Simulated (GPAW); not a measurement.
**Core-hole calculation of the S K edge in zinc-blende (ZnS)₁₋ₓ(CdS)ₓ at x = 1**

Aim: the S K edge in zinc-blende (ZnS)₁₋ₓ(CdS)ₓ at x = 1, one member of a composition series.

Program: GPAW 26.7.0. Level of theory: X-ray absorption from dipole matrix elements to empty bands, plane-wave PAW PBE. Results are calculated unless marked as measured.

Most raw output is cut from this account.

## (1) Set-up

The structure is cubic, space group F-43m (No. 216). Conventional cell: a = 5.820 Å, b = 5.820 Å, c = 5.820 Å, α = 90.00°, β = 90.00°, γ = 90.00°. Nearest to Cd lie 4 S at 2.52 Å. Nearest to S lie 4 Cd at 2.52 Å. 16-atom zinc-blende cell, 8 of 8 Zn sites taken by Cd at random, lattice constants typed for the ends and interpolated (Vegard). Farther neighbours and most contacts between anions are not listed.

Structure file:

```xyz
16
Lattice="0.0000 5.8200 5.8200 5.8200 0.0000 5.8200 5.8200 5.8200 0.0000" Properties=species:S:1:pos:R:3 pbc="T T T"
Cd    0.0000    0.0000    0.0000
S     1.4550    1.4550    1.4550
Cd    2.9100    2.9100    0.0000
S     4.3650    4.3650    1.4550
Cd    2.9100    0.0000    2.9100
S     4.3650    1.4550    4.3650
Cd    5.8200    2.9100    2.9100
S     7.2750    4.3650    4.3650
Cd    0.0000    2.9100    2.9100
S     1.4550    4.3650    4.3650
Cd    2.9100    5.8200    2.9100
S     4.3650    7.2750    4.3650
Cd    2.9100    2.9100    5.8200
S     4.3650    4.3650    7.2750
Cd    5.8200    5.8200    5.8200
S     7.2750    7.2750    7.2750
```

## (2) Ground state of the crystal

A plain self-consistent run shows whether there is a gap, which decides the set-up of the core-hole run.

Input file scf.py:

```python
import numpy as np
from ase import Atoms
from ase.parallel import parprint, paropen
from gpaw import GPAW, PW, FermiDirac, Mixer, MixerDif, setup_paths
from gpaw.test import gen
setup_paths.insert(0, '.')
gen('S', name='nch1s', xcname='PBE', corehole=(1, 0, 0), write_xml=True)
from gpaw.mpi import world
world.barrier()

atoms = Atoms('CdSCdSCdSCdSCdSCdSCdSCdS',
    cell=[[0, 5.82, 5.82],
     [5.82, 0, 5.82],
     [5.82, 5.82, 0]],
    scaled_positions=[[0, 0, 0],
     [0.125, 0.125, 0.125],
     [0, 0, 0.5],
     [0.125, 0.125, 0.625],
     [0, 0.5, 0],
     [0.125, 0.625, 0.125],
     [0, 0.5, 0.5],
     [0.125, 0.625, 0.625],
     [0.5, 0, 0],
     [0.625, 0.125, 0.125],
     [0.5, 0, 0.5],
     [0.625, 0.125, 0.625],
     [0.5, 0.5, 0],
     [0.625, 0.625, 0.125],
     [0.5, 0.5, 0.5],
     [0.625, 0.625, 0.625]],
    pbc=True)
atoms.calc = calc = GPAW(legacy_gpaw=True, mode=PW(400, force_complex_dtype=True), xc='PBE', setups={1: 'nch1s'},
    kpts={'size': (4, 4, 4), 'gamma': True}, occupations=FermiDirac(0.05),
    charge=0, mixer=Mixer(0.1, 5, 50), maxiter=150,
    convergence={'density': 0.0001, 'eigenstates': 1e-6}, txt='scf.txt')
energy = atoms.get_potential_energy() + calc.get_reference_energy()
ef = calc.get_fermi_level()
out = dict(energy=energy, fermi=ef, forces=atoms.get_forces().tolist())
parprint(f'all-electron energy {energy:.4f} eV, Fermi level {ef:.4f} eV')
ev = np.array([[calc.get_eigenvalues(k, s) for k in range(len(calc.get_ibz_k_points()))] for s in range(calc.get_number_of_spins())])
out['homo'], out['lumo'], out['counts'] = ev[ev < ef].max(), ev[ev > ef].min(), sorted(set((ev < ef).sum((0, 2)).tolist()))
out['filled'] = (ev[:, 0] < ef).sum(1).tolist()
import json
with paropen('out.json', 'w') as f:
    json.dump(out, f)
```

Command:

```console
$ OMP_NUM_THREADS=1 mpirun -n 4 gpaw python scf.py
```

Wall time 52 s (4 MPI ranks of Intel Xeon Platinum 8488C (Sapphire Rapids), shared host); peak memory 0.38 GiB; 3.5 min of CPU time.

The mesh shows a gap of 1.14 eV. The excited electron is kept all the same, so that all members of the series, with or without a gap, are treated alike.

## (3) Cell without a hole, the energy reference

The photon energy needs a difference of total energies, so the cell and mesh of the coming hole run are first run without a hole.

Changes to scf.py since step 2:

```diff
@@ -32,3 +32,3 @@
 atoms.calc = calc = GPAW(legacy_gpaw=True, mode=PW(400, force_complex_dtype=True), xc='PBE', setups={1: 'nch1s'},
-    kpts={'size': (4, 4, 4), 'gamma': True}, occupations=FermiDirac(0.05),
+    kpts={'size': (3, 3, 3), 'gamma': True}, occupations=FermiDirac(0.02),
     charge=0, mixer=Mixer(0.1, 5, 50), maxiter=150,
```

Wall time 27 s (4 MPI ranks); peak memory 0.29 GiB.

Reference energy: -1304295.559 eV with the cores included.

## (4) Spectrum with XCH, S atom 2

The holes are 8.2 Å apart. In GPAW the data set carries the hole's charge, so charge=0 means a charged cell and charge=-1 a neutral one. The excited electron is kept in the cell, where it fills the lowest empty states and screens the hole. After the field has converged, empty bands are computed with the density fixed and the dipole matrix elements are summed.

The absorber has 4 Cd at 2.52 Å (tetrahedral).

Input file xas.py:

```python
import numpy as np
from ase import Atoms
from ase.parallel import parprint, paropen
from gpaw import GPAW, PW, FermiDirac, Mixer, MixerDif, setup_paths
from gpaw.test import gen
setup_paths.insert(0, '.')
gen('S', name='fch1s', xcname='PBE', corehole=(1, 0, 1), write_xml=True)
from gpaw.mpi import world
world.barrier()

atoms = Atoms('CdSCdSCdSCdSCdSCdSCdSCdS',
    cell=[[0, 5.82, 5.82],
     [5.82, 0, 5.82],
     [5.82, 5.82, 0]],
    scaled_positions=[[0, 0, 0],
     [0.125, 0.125, 0.125],
     [0, 0, 0.5],
     [0.125, 0.125, 0.625],
     [0, 0.5, 0],
     [0.125, 0.625, 0.125],
     [0, 0.5, 0.5],
     [0.125, 0.625, 0.625],
     [0.5, 0, 0],
     [0.625, 0.125, 0.125],
     [0.5, 0, 0.5],
     [0.625, 0.125, 0.625],
     [0.5, 0.5, 0],
     [0.625, 0.625, 0.125],
     [0.5, 0.5, 0.5],
     [0.625, 0.625, 0.625]],
    pbc=True)
atoms.calc = calc = GPAW(legacy_gpaw=True, mode=PW(400, force_complex_dtype=True), xc='PBE', setups={1: 'fch1s'},
    kpts={'size': (3, 3, 3), 'gamma': True}, occupations=FermiDirac(0.04),
    charge=-1, mixer=Mixer(0.1, 5, 50), maxiter=150,
    convergence={'density': 0.0001, 'eigenstates': 1e-6}, txt='scf.txt')
energy = atoms.get_potential_energy() + calc.get_reference_energy()
ef = calc.get_fermi_level()
out = dict(energy=energy, fermi=ef, forces=atoms.get_forces().tolist())
parprint(f'all-electron energy {energy:.4f} eV, Fermi level {ef:.4f} eV')
ev = np.array([[calc.get_eigenvalues(k, s) for k in range(len(calc.get_ibz_k_points()))] for s in range(calc.get_number_of_spins())])
out['homo'], out['lumo'], out['counts'] = ev[ev < ef].max(), ev[ev > ef].min(), sorted(set((ev < ef).sum((0, 2)).tolist()))
out['filled'] = (ev[:, 0] < ef).sum(1).tolist()

from ase.units import Ha
from gpaw.xas import dipole_matrix_elements
nb = int(calc.get_number_of_electrons() / 2) + 201
top, nb = nb, nb + 8 + nb // 12
nscf = calc.fixed_density(kpts={'size': (4, 4, 4), 'gamma': True}, nbands=nb,
    convergence={'bands': top, 'eigenstates': 5e-3}, maxiter=60, txt='nscf.txt')
cell = atoms.cell.array
ops = [cell.T @ U.T @ np.linalg.inv(cell.T) for U in nscf.wfs.kd.symmetry.op_scc]
filled = [72]  # bands filled in the ground state, by spin
E = np.arange(-6, 30, 0.1)
fwhm = np.interp(E, [4, 25], [0.9, 3.5])
Y, X, zero, highest = 0, 0, 1e9, 1e9
for spin in range(nscf.get_number_of_spins()):
    wfs = nscf.wfs
    mine = wfs.bd.get_slice()  # this rank's bands
    A = dipole_matrix_elements(wfs.setups[1])
    eps = np.zeros((wfs.kd.nibzkpts, nb))
    d = np.zeros((3, A.shape[1], wfs.kd.nibzkpts, nb), complex)
    for kpt in wfs.kpt_u:
        if kpt.s == spin and 1 in kpt.P_ani:
            eps[kpt.k, mine] = kpt.eps_n * Ha
            d[:, :, kpt.k, mine] = (kpt.weight * wfs.nspins / 2) ** 0.5 * np.inner(A, kpt.P_ani[1])
    world.sum(eps)
    world.sum(d)
    T = np.einsum('amkn,bmkn->abkn', d, d.conj()).real
    T = sum(np.einsum('ai,ijkn,bj->abkn', R, T, R) for R in ops) / len(ops)
    empty = np.ones_like(eps, bool) & (np.arange(nb) >= filled[spin])
    zero, highest = min(zero, eps[empty].min()), min(highest, eps[:, top - 1].min())
    lines = [(eps, T, empty)] if spin == 0 else lines + [(eps, T, empty)]
for eps, T, empty in lines:
    f = np.einsum('aakn->akn', T).reshape(3, -1)
    x = eps.ravel() - zero
    w = np.interp(x, E, fwhm) / 2.35482
    g = np.exp(-0.5 * ((E[:, None] - x) / w) ** 2) / (w * (2 * np.pi) ** 0.5)
    Y = Y + (f * empty.ravel()) @ g.T
    X = X + (f * ~empty.ravel()) @ g.T
out.update(E=E.round(2).tolist(), xas=Y.tolist(), xes=X.tolist(), zero=zero, valid=highest - zero, nk=len(eps), nb=nb)
for i in range(0, len(E), 10):
    parprint(f'{E[i]:7.2f}', *(f'{v:10.3e}' for v in Y[:, i]))
import json
with paropen('out.json', 'w') as f:
    json.dump(out, f)
```

Command:

```console
$ OMP_NUM_THREADS=1 mpirun -n 4 gpaw python xas.py
```

Run time: 3.1 min. Hardware: 4 MPI ranks; peak memory 0.59 GiB; 12 min of CPU time.

The S K spectrum, S atom 2, excited-electron core hole (neutral cell) (energy from the bottom of the conduction band, which holds the excited electron; intensity scaled to a mean of 1 over the first 20 eV):

| E (eV) | intensity |
| --- | --- |
| -2.0 | 0.00 |
| -1.4 | 0.00 |
| -0.8 | 0.00 |
| -0.2 | 0.00 |
| 0.4 | 0.05 |
| 1.0 | 0.22 |
| 1.6 | 0.63 |
| 2.2 | 1.27 |
| 2.8 | 1.94 |
| 3.4 | 2.10 |
| 4.0 | 1.73 |
| 4.6 | 1.43 |
| 5.2 | 1.16 |
| 5.8 | 1.63 |
| 6.4 | 1.75 |
| 7.0 | 1.28 |
| 7.6 | 1.07 |
| 8.2 | 0.89 |
| 8.8 | 0.82 |
| 9.4 | 0.68 |
| 10.0 | 0.46 |
| 10.6 | 0.37 |
| 11.2 | 0.46 |
| 11.8 | 0.64 |
| 12.4 | 0.87 |
| 13.0 | 1.13 |
| 13.6 | 1.32 |
| 14.2 | 1.39 |
| 14.8 | 1.32 |
| 15.4 | 1.18 |
| 16.0 | 1.00 |
| 16.6 | 0.84 |
| 17.2 | 0.73 |
| 17.8 | 0.67 |
| 18.4 | 0.66 |
| 19.0 | 0.68 |
| 19.6 | 0.71 |
| 20.2 | 0.75 |
| 20.8 | 0.79 |
| 21.4 | 0.83 |
| 22.0 | 0.88 |
| 22.6 | 0.95 |
| 23.2 | 1.05 |
| 23.8 | 1.15 |
| 24.4 | 1.23 |
| 25.0 | 1.27 |
| 25.6 | 1.26 |
| 26.2 | 1.23 |
| 26.8 | 1.18 |
| 27.4 | 1.13 |
| 28.0 | 1.09 |
| 28.6 | 1.06 |
| 29.2 | 1.06 |

Main maxima below 24 eV (height): 3.2 eV (2.17), 6.2 eV (1.82) and 14.2 eV (1.39). A K edge sees empty p states on the absorber.

The total-energy difference is 2483.60 eV. One term is added: -16.94 eV, since the hole is spin-paired here and a spin-polarised one costs that much less in the free atom (computed apart). The photon energy is then 2466.66 eV. The functional leaves an error of a few eV in such absolute values.

## (5) Summary of results

| Property | Result |
| --- | --- |
| absorber and edge | S K, atom 2 of the ground-state input (counted from 1) |
| surroundings | 4 Cd at 2.52 Å (tetrahedral) |
| highest intensity below 16 eV | 3.2 eV above the zero, height 2.17 |
| photon energy of the zero, with the added terms | 2466.7 eV (raw 2483.6 eV; uncertain by a few eV) |

What this shows: The S K edge of atom 2, with 4 Cd at 2.52 Å (tetrahedral), has its highest intensity of the first 16 eV at 3.2 eV above the zero, near 2470 eV in photon energy (uncertain by a few eV), 2.2 times the mean level of the first 20 eV (Gaussian full width 0.9 eV up to 4 eV, rising linearly to 3.5 eV at 25 eV). The mesh is coarse (0.23 Å⁻¹ between points), so small maxima may be mesh ripples. Lifetime broadening is put in by hand, and intensities beyond about 20 eV depend on it and on the partial waves.

[Logs are printed without paths, hosts, clocks, repeated set-up lines and the standing remarks that a program may print on its own settings, such as how far it seeks lower states.]

[Hosts, paths, dates, database ids (printed as entryN), source tags and the programs' standing remarks are cut or masked in the printed files.]

[Lists of maxima count a maximum above −3 eV only where it reaches 4 % of the highest in the window and stands out from its surroundings by 2 % of it (1.5 % where it reaches 55 %); shoulders and weaker maxima are passed over, and of the rest the first, up to two pre-edge ones and the few strongest are named.]
